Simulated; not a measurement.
# NH3 on Pd(100), bridge start, 2x2 cell: work function, bands and core levels

Wanted: core-level shifts and unfolded surface bands for NH3 on Pd(100), bridge start, 2x2 cell. Spin–orbit coupling is left out of the bands throughout.

Program: an electronic-structure code. Level of theory: DFT, PBE, plane-wave PAW, scalar-relativistic; PAW set soft_1. Results are calculated unless marked as measured.

## Step 1: The structure

The cell holds 5 atoms: 5 Pd. Cell: a = 2.786 Å, b = 2.786 Å, c = 22.880 Å, α = 90.0°, β = 90.0°, γ = 90.0°. It derives from Pd. Vacuum lies along c.

Coordinates:

```cif
data_structure
_symmetry_space_group_name_H-M 'P 1'
_symmetry_Int_Tables_number 1
_cell_length_a 2.7860
_cell_length_b 2.7860
_cell_length_c 22.8800
_cell_angle_alpha 90.000
_cell_angle_beta 90.000
_cell_angle_gamma 90.000
_cell_volume 177.59
loop_
_atom_site_label
_atom_site_type_symbol
_atom_site_fract_x
_atom_site_fract_y
_atom_site_fract_z
_atom_site_occupancy
Pd1 Pd 0.00000 0.00000 0.67220 1
Pd2 Pd 0.50000 0.50000 0.58610 1
Pd3 Pd 0.00000 0.00000 0.50000 1
Pd4 Pd 0.50000 0.50000 0.41390 1
Pd5 Pd 0.00000 0.00000 0.32780 1
```

## Step 2: The clean face

The clean face is the reference for what the added atoms change.

Input file input.yaml:

```yaml
crystal:
  lattice:
    - [2.7860007179, 0.0, 0.0]
    - [0.0, 2.7860007179, 0.0]
    - [0.0, 0.0, 22.88]
  atoms:
    - { symbol: Pd, position: [0.0, 0.0, 0.672202797] }
    - { symbol: Pd, position: [0.5, 0.5, 0.586101399] }
    - { symbol: Pd, position: [0.0, 0.0, 0.5] }
    - { symbol: Pd, position: [0.5, 0.5, 0.413898601] }
    - { symbol: Pd, position: [0.0, 0.0, 0.327797203] }
kpoints:
  mp_grid: { grid: [14, 14, 1] }
scf:
  occupations: { method: fermi_dirac, width: 0.05 }
  n_extra_bands: 12
hamiltonian:
  xc: pbe
  pseudopotentials: { kind: paw, paw: { folder: soft_1 } }
output:
  forces: true
  write_potential: true
  volumetric_format: []
  dos:
    projected: true
    de: 0.05
    e_range: [-30, 12]
    method: { smearing: { sigma: 0.1, scheme: gaussian } }
efield:
  axis: 3
  dipole_correction: true
relax:
  f_tol: 0.03
  max_steps: 50
  constraints: [{ sites: [2, 3, 4] }]
```

On the command line:

```
dft run input.yaml --threads 8 --pin off --max-ram 40960MiB --backend cuda --events-out ev --progress --plain --runs-dir out
```

Numbers of over 12 decimals in the logs are rounded to 6 here.

Log:

```text
The last accepted step is kept in <dir> (removed where the run ends without a failure and the disk answers)
scf.n_extra_bands = 12 over 45 filled bands (N_el = 90.0): the run solves 57 bands
Engine: dft, aarch64-unknown-linux-gnu
Pseudopotentials: kind: paw
Pseudopotential: Pd, paw, valence charge 18, recommended cutoff 420 eV (normal), soft_1/Pd.paw
Functional definition: PBE
  parameter kappa = 0.804
  parameter beta = 0.066725
  exchange = pbe_x(kappa = kappa, mu = beta*pi^2/3)
  correlation = pbe_c(beta = beta)
[...]
Crystal: 5 atoms, lattice volume = 177.590 Å³
Basis set: ecut = 420 eV, 3537 PW (Γ), exchange–correlation on 40×40×320 points (8 copies of the dense FFT grid, shifted against one another)
Bands: 57, of which v1, the nominal top of the filled ones, is band 45 counted from 1 (44 counted from 0)
Symmetry: 8 space group operations
k-points: 36 of 196
Non-local potential: Pd, projectors of the file, l = 0: 2, l = 1: 2, l = 2: 2, l = 3: 1
PAW form: soft (Blöchl's): semilocal exchange-correlation on the pseudo side does not see the compensation charge
PAW one-centre angular grid: Pd, 590 points (default); XC on 64 Gauss nodes
Initial density: superposition of atomic densities (neutral atoms: chi_scale 0, normalization atom)
Initial wavefunctions: pseudopotential atomic-orbital guess
[...]
Functional: x = pbe(κ = 0.804, μ = 0.219515), c = pbe(β = 0.066725)
SCF iter   1: F=—  HF=-34867.894326 eV  |F-HF|=—  |Δ(HF+E_count)|=         —  Δρ=1.05e-1  dr2=2.79e1  ethr=3.10e-3  p=-0.000 e·Å  D=-7.60e-14 V/Å  ΔV_dip=0.00 eV  dr2_dipole=2.83e-7  V_vac-E_F(+/−)=2.66/2.66 eV  ⟨swp⟩=7.1  Hψ=8502  notcnv=0  defer=38
efield: sawtooth ramp at fractional position 0.9500 (placed from the atoms, in the widest stretch of the axis that holds none; the zero of the levels goes with the place), width 0.1000; the density the first Hamiltonian is built on has a dipole p = -0.000 e·Å; the dipole correction subtracts the counter field D = -7.60e-14 V/Å, which shifts the + side's vacuum level by +0.00 eV against the − side's; the planar-averaged density in the ramp window peaks in size at 4.8e-7 e/Å³
preconditioner: auto → LDOS  [metal: Δε(μ)=0.004 eV  Ē_g=7.221 eV  σ=0.050 eV  W_gap=0.02  n_scr=44 (ndim 8)  ℏωp=19.7 eV  f_vac=0.529  D(μ)=11.05/eV (n_scr^D=128)  β→1.0]
SCF iter   2: F=—  HF=-34868.287306 eV  |F-HF|=—  |Δ(HF+E_count)|=   3.93e-1  Δρ=1.12e-1  dr2=2.16e1  ethr=3.10e-3  p=-0.000 e·Å  D=-1.07e-4 V/Å  ΔV_dip=0.00 eV  dr2_dipole=1.55e-6  V_vac-E_F(+/−)=4.69/4.68 eV  ⟨swp⟩=3.2  Hψ=5477  notcnv=0  defer=144
[...]
SCF iter  10: F=-34863.078221 eV  HF=-34863.078226 eV  |F-HF|=5.70e-6  |Δ(HF+E_count)|=   4.06e-7  Δρ=4.58e-5  dr2=6.89e-6  ethr=2.50e-8  p=-0.000 e·Å  D=-3.57e-7 V/Å  ΔV_dip=0.00 eV  dr2_dipole=2.04e-11  V_vac-E_F(+/−)=5.08/5.08 eV  ⟨swp⟩=12.4  Hψ=15814  notcnv=0
SCF 1 converged in 10 iterations: F = -34863.078221 eV  dr2 = 6.89e-6
  Residual-converged pass: ⟨swp⟩=1.0  Hψ=2197  notcnv=0  max |occ|·‖R‖ = 7.1e-9 eV (tolerance 1.0e-8 eV)  dr2=6.89e-6  dr2_onsite=1.65e-7  max |Δocc| = 7.7e-11
  greatest PAW one-centre occupation: 0.999 electrons in one spin orbital (limit 2), on the Pd atom at site 4 (counted from 0), in its partial waves of l = 0
relax step   1: F+E_penalty+E_count = -34863.07822063 eV  Δ(F+E_penalty+E_count) = +0.000e0 eV  max|allowed force component| = 1.241e-1 eV/Å  Δτ_max = 0.0000 Å  (10 SCF iters, dr2 threshold 2.25e-5 eV, accepted)
[...]
iter 1 solved again at ethr=2.60e-4 eV; its pass at ethr=3.10e-3 eV (dr2=2.34e-1 eV) is discarded
SCF iter   1: F=—  HF=-34863.082792 eV  |F-HF|=—  |Δ(HF+E_count)|=         —  Δρ=4.00e-3  dr2=2.16e-1  ethr=2.60e-4  p=0.000 e·Å  D=9.30e-8 V/Å  ΔV_dip=-0.00 eV  dr2_dipole=8.68e-2  V_vac-E_F(+/−)=5.07/5.07 eV  ⟨swp⟩=1.3  Hψ=5719  notcnv=0  defer=153
efield: sawtooth ramp at fractional position 0.9500 (handed on by an earlier solve), width 0.1000; the density the first Hamiltonian is built on has a dipole p = 0.000 e·Å; the dipole correction subtracts the counter field D = 9.30e-8 V/Å, which shifts the + side's vacuum level by -0.00 eV against the − side's; the planar-averaged density in the ramp window peaks in size at 2.0e-6 e/Å³
[...]
SCF 2 converged in 8 iterations: F = -34863.079544 eV  dr2 = 7.47e-7
[...]
relax step   2: F+E_penalty+E_count = -34863.07954401 eV  Δ(F+E_penalty+E_count) = -1.323e-3 eV  max|allowed force component| = 6.302e-2 eV/Å  Δτ_max = 0.0454 Å  (8 SCF iters, dr2 threshold 9.62e-7 eV, accepted)
[...]
SCF 3 converged in 8 iterations: F = -34863.079955 eV  dr2 = 2.97e-8
[...]
relax step   3: F+E_penalty+E_count = -34863.07995536 eV  Δ(F+E_penalty+E_count) = -4.113e-4 eV  max|allowed force component| = 1.528e-3 eV/Å  Δτ_max = 0.0143 Å  (8 SCF iters, accepted)
[...]
SCF converged after 8 iterations
Free energy (F): -34863.079955 eV
Harris-Foulkes:  -34863.079955 eV  (|F-HF|=1.77e-9)
Internal energy: -34862.981588 eV  (E = F + TS)
E sigma→0 (E₀):  -34863.030772 eV
Entropy (-TS):   -0.098367 eV (-19.673 meV/atom)
Fermi energy:    5.167397 eV
Dipole field:    D = 0.000092 V/Å  (p = 0.000090 e·Å, saw-weighted, corrected)
Work function:   Φ+ = 5.0814 eV   Φ− = 5.0835 eV
Levels:          The Fermi level and band energies are counted from a zero that moves with the ramp; work functions are not
--- Per-component energies (eV) ---
  E_band       = -1971.260444
  E_kinetic    = 2240.320183
  E_local      = -129222.150243  (includes V_loc(G=0)·N_el)
  E_nonlocal   = 1855.465971
  E_hartree    = 63080.842696
  E_xc         = -688.841167
  E_vxc        = -870.603716  (∫ρ·V_xc dr)
  E_paw        = -19055.970705  (= ΣΔE_a)
  E_vpaw       = -2135.963219  (= ΣTr[D̂ρ^β])
  E_aug_tail   = 0.001187  (compensation charges beyond the density's cutoff)
  E_efield     = 0.000000  (sawtooth field / dipole correction)
  E_vefield    = 0.000058  (∫n·V_field dr)
  E_ewald      = 46927.350490
  E_smearing   = -0.098367  (= −TS)
  E_closure    = 0.000000  (closes the sum)
  Σ components = -34863.079955   (vs F -34863.079955, Δ=0.00e0)
--- Forces (eV/Å), atoms counted from 1 ---
  atom   1  Pd    -0.00000000     0.00000000     0.00150396
  atom   2  Pd    -0.00000000     0.00000000    -0.00152785
  atom   3  Pd    -0.00000000     0.00000000    -0.02053188
  atom   4  Pd     0.00000000     0.00000000    -0.10263622
  atom   5  Pd     0.00000000     0.00000000     0.12317922
  max |Σ_I F_I| component: 1.28e-5 eV/Å
--- Band table (eV; the first three rows and the last of 36) ---
  k-point 0: bands = [... 41 lower, 4.7363, 4.8564, 4.8564, 4.9305, 5.0768, 5.1608, 5.3130, 5.3130, ... 8 higher]
  k-point 1: bands = [... 41 lower, 4.5489, 4.6891, 4.8951, 4.9717, 5.0021, 5.1173, 5.3320, 5.3734, ... 8 higher]
  k-point 2: bands = [... 41 lower, 4.4145, 4.4715, 4.5977, 4.8881, 4.9071, 5.1560, 5.3226, 5.8973, ... 8 higher]
  k-point 35: bands = [... 41 lower, 5.4422, 5.4629, 5.7513, 5.7787, 9.3082, 9.3082, 11.1363, 11.1363, ... 8 higher]
--- Relaxed structure (3 steps of the walk, 3 accepted, 0 SCFs on fresh bases) ---
  F+E_penalty+E_count = -34863.07995536 eV   max|allowed force component| = 1.528e-3 eV/Å
  atoms:
    - { symbol: Pd, position: [0, 0.0, 0.670842] }
    - { symbol: Pd, position: [0.5, 0.5, 0.585926] }
    - { symbol: Pd, position: [0.0, 0.0, 0.5] }
    - { symbol: Pd, position: [0.5, 0.5, 0.413899] }
    - { symbol: Pd, position: [0.0, 0.0, 0.327797] }
```

Wall time 3.5 s (1 × NVIDIA GB200 with 8 threads of Arm Neoverse V2, shared host); peak memory 1.3 GiB.

Relaxation path:

| step | energy less that of the first step (eV) | largest force component (eV/Å) |
| --- | --- | --- |
| 1 | 0.0000 | 0.1241 |
| 2 | -0.0013 | 0.0630 |
| 3 | -0.0017 | 0.0015 |

The run keeps the 8 symmetry operations that it works with, so distortions that break them were not tested.

The atoms that moved most (Å):

| atom | dx | dy | dz | length |
| --- | --- | --- | --- | --- |
| Pd1 | 0.000 | 0.000 | -0.031 | 0.031 |

Final coordinates:

```xyz
5
Lattice="2.7860 0.0000 0.0000 0.0000 2.7860 0.0000 0.0000 0.0000 22.8800" Properties=species:S:1:pos:R:3
Pd    0.0000    0.0000   15.3489
Pd    1.3930    1.3930   13.4060
Pd    0.0000    0.0000   11.4400
Pd    1.3930    1.3930    9.4700
Pd    0.0000    0.0000    7.5000
```

This step gave:

```yaml
free_energy: -34863.0800 eV
energy_at_zero_smearing: -34863.0308 eV
smearing_term_ts: 0.09837 eV
fermi_energy: 5.167 eV
symmetry_operations: 8
zero_of_energy: Fermi level
share_of_occupied_states_in_no_projected_shell: 0.0619 of the occupied states in the window
dos_at_the_fermi_level: 12.29 states/eV/cell
work_function_upper_face: 5.081 eV
work_function_lower_face: 5.084 eV
```

This run's widths, added to any smearing of the DOS itself: Gaussian 0.3 eV, Lorentzian 0.05 eV plus 0.03 an eV of depth. Intensity against binding energy, zero at the Fermi level; values in % of the maximum within 13 eV:

| binding energy (eV) | 21.2 eV | 60 eV | 1486.7 eV | 5950 eV |
| --- | --- | --- | --- | --- |
| -1.0 | 1.03 | 1.03 | 1.03 | 1.03 |
| -0.5 | 2.29 | 2.27 | 2.29 | 2.29 |
| 0.0 | 54.5 | 53.3 | 54.7 | 54.8 |
| 0.5 | 97.0 | 98.3 | 96.7 | 96.7 |
| 1.0 | 92.4 | 93.6 | 92.1 | 92.0 |
| 1.5 | 89.6 | 91.2 | 89.3 | 89.2 |
| 2.0 | 86.8 | 88.1 | 86.4 | 86.2 |
| 2.5 | 95.1 | 92.6 | 95.4 | 95.3 |
| 3.0 | 74.0 | 72.4 | 74.4 | 74.5 |
| 3.5 | 67.5 | 66.3 | 67.7 | 67.8 |
| 4.0 | 73.6 | 70.3 | 74.1 | 74.6 |
| 4.5 | 49.3 | 45.0 | 50.0 | 50.6 |
| 5.0 | 13.4 | 12.2 | 13.6 | 14.2 |
| 5.5 | 3.05 | 2.79 | 3.10 | 3.47 |
| 6.0 | 1.42 | 1.30 | 1.45 | 1.71 |
| 6.5 | 0.828 | 0.764 | 0.843 | 0.965 |
| 7.0 | 0.550 | 0.523 | 0.555 | 0.576 |
| 7.5 | 0.410 | 0.392 | 0.413 | 0.422 |
| 8.0 | 0.321 | 0.308 | 0.323 | 0.328 |

The planar mean, electrostatic potential oscillates, so the rows of the table below give means over windows of 2 Å about each position, cut where the curve ends. Its maxima inside the range that stand out by 2 % of the span (Å: eV): 8.4: -0.795, 10.4: -0.961, 12.4: -1.02, 14.4: -1.21. Its minima: 7.4: -15.1, 9.4: -15.3, 11.4: -15.4, 13.4: -15.3, 15.3: -15.2.

From the Fermi level. Table of planar mean, electrostatic potential by z; means over each step:

| z (Å) | planar mean, electrostatic potential (eV) |
| --- | --- |
| 1.00 | 5.08 |
| 3.00 | 5.08 |
| 5.00 | 4.93 |
| 7.00 | -6.05 |
| 9.00 | -8.30 |
| 11.00 | -8.44 |
| 13.00 | -8.43 |
| 15.00 | -8.26 |
| 17.00 | 3.45 |
| 19.00 | 5.07 |
| 21.00 | 5.08 |

The spectra weight each projected shell by its atomic cross section (Dirac–Hartree–Slater) and angular factor, for unpolarised light with the analyser at 90° from the beam. Broadening, on top of any smearing of the DOS itself: a Gaussian of 0.3 eV and a Lorentzian of 0.05 eV plus 0.03 times the binding energy (full widths), Fermi edge at 300 K. Each atom is damped by exp[−depth/(λ cos θ)], θ = 30° from the normal, λ from the universal curve. Curves are cut 10 eV under the photon energy, above any shell that the free atom's threshold puts out of reach, or at the lower edge of the window: 8.2 eV at 21.2 eV, 8.2 eV at 60 eV, 8.2 eV at 1486.7 eV and 8.2 eV at 5950 eV. Dipole terms alone, which is rough above 3 keV; no background, satellites or final-state effects.

How the area divides among the shells (%):

| shell | 21.2 eV | 60 eV | 1486.7 eV | 5950 eV |
| --- | --- | --- | --- | --- |
| Pd 4d | 99.8 | 100.0 | 99.7 | 98.9 |

At the Fermi level the DOS is 12.29 states/eV a cell, and on the broadened curves Pd 4d holds 93 % of the total there.

(Part 1 of 4 ends here.)

[Logs are printed without paths, hosts, clocks, repeated set-up lines and the standing remarks that a program may print on its own settings, such as how far it seeks lower states.]

[Hosts, paths, dates, database ids (printed as entryN), source tags and the programs' standing remarks are cut or masked in the printed files.]

[Maps of the electrostatic potential energy from the program leave out the sawtooth potential of an applied field or a dipole correction, so their vacuum need not be flat; work functions include it.]
